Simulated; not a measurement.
Entries from a set of simulations; values are calculated unless marked as measured. Some values are withheld and marked by numbers in brackets.

Ti15Au (Au on 6 % of the Ti sites, one arrangement): core-level shifts. The structure is orthorhombic, space group Fmm2 (No. 42). Conventional cell: a = 9.306 Å, b = 11.768 Å, c = 10.191 Å, α = 90.00°, β = 90.00°, γ = 90.00°. Ti has 11 Ti at 2.84 to 3.06 Å and 1 Au at 2.99 Å nearest. Nearest to Ti lie 11 Ti at 2.81 to 3.04 Å and 1 Au at 2.93 Å. Nearest to Ti lie 11 Ti at 2.88 to 3.04 Å and 1 Au at 2.94 Å. Nearest to Ti lie 12 Ti at 2.85 to 2.95 Å. Au has 12 Ti at 2.84 to 2.99 Å nearest. Nearest to Ti lie 12 Ti at 2.84 to 2.98 Å. It derives from Ti. Farther neighbours are not listed. The calculation used DFT, PBE, plane-wave PAW, default files, scalar-relativistic, with cutoff 420 eV, 6×6×6 k-mesh, Fermi-Dirac occupations, smearing width 0.08 eV, photon energies (21.2, 40.8, 100, 1486.7, 9251.7) eV, gaussian fwhm 0.3 eV, lorentzian fwhm at zero 0.05 eV, lorentzian slope 0.08 eV per eV, sample temperature 20 K, light linear, analyser angle 10 deg from the beam (unpolarised) or the polarisation (linear), emission gaussian fwhm 0.5 eV, DOS method Gaussian, paw, PAW set soft 2 in one of its runs. The spread of the Ti level over the listed sites is [1], the strongest listed peak within 13 eV of the zero, at 1486.7 eV is 5.0 eV binding, mostly Au 5d and the strongest listed peak within 13 eV of the zero, at 21.2 eV is 0.8 eV binding, mostly Ti 3d. The Ti 3d centre of the filled part is -1.31 eV (3.0 states an atom). The Au 5d centre of the filled part is -4.80 eV (9.5 states an atom). It took 3 runs, 22 min in all on 4 threads of Arm Neoverse V1, shared host (the runs of this entry). In doubt: the core-hole state may not be the lowest (in some of the runs), which bears on core levels. Spin–orbit coupling is left out, which matters for the heavy atoms here.

Q: Give the missing entries.

[1] spread of the Ti level over the listed sites (Ti15Au): 0.03 eV. Over the listed sites the core levels spread as follows: Ti 0.03 eV.

[Hosts, paths, dates, database ids (printed as entryN), source tags and the programs' standing remarks are cut or masked in the printed files.]

[Maps of the electrostatic potential energy from the program leave out the sawtooth potential of an applied field or a dipole correction, so their vacuum need not be flat; work functions include it.]
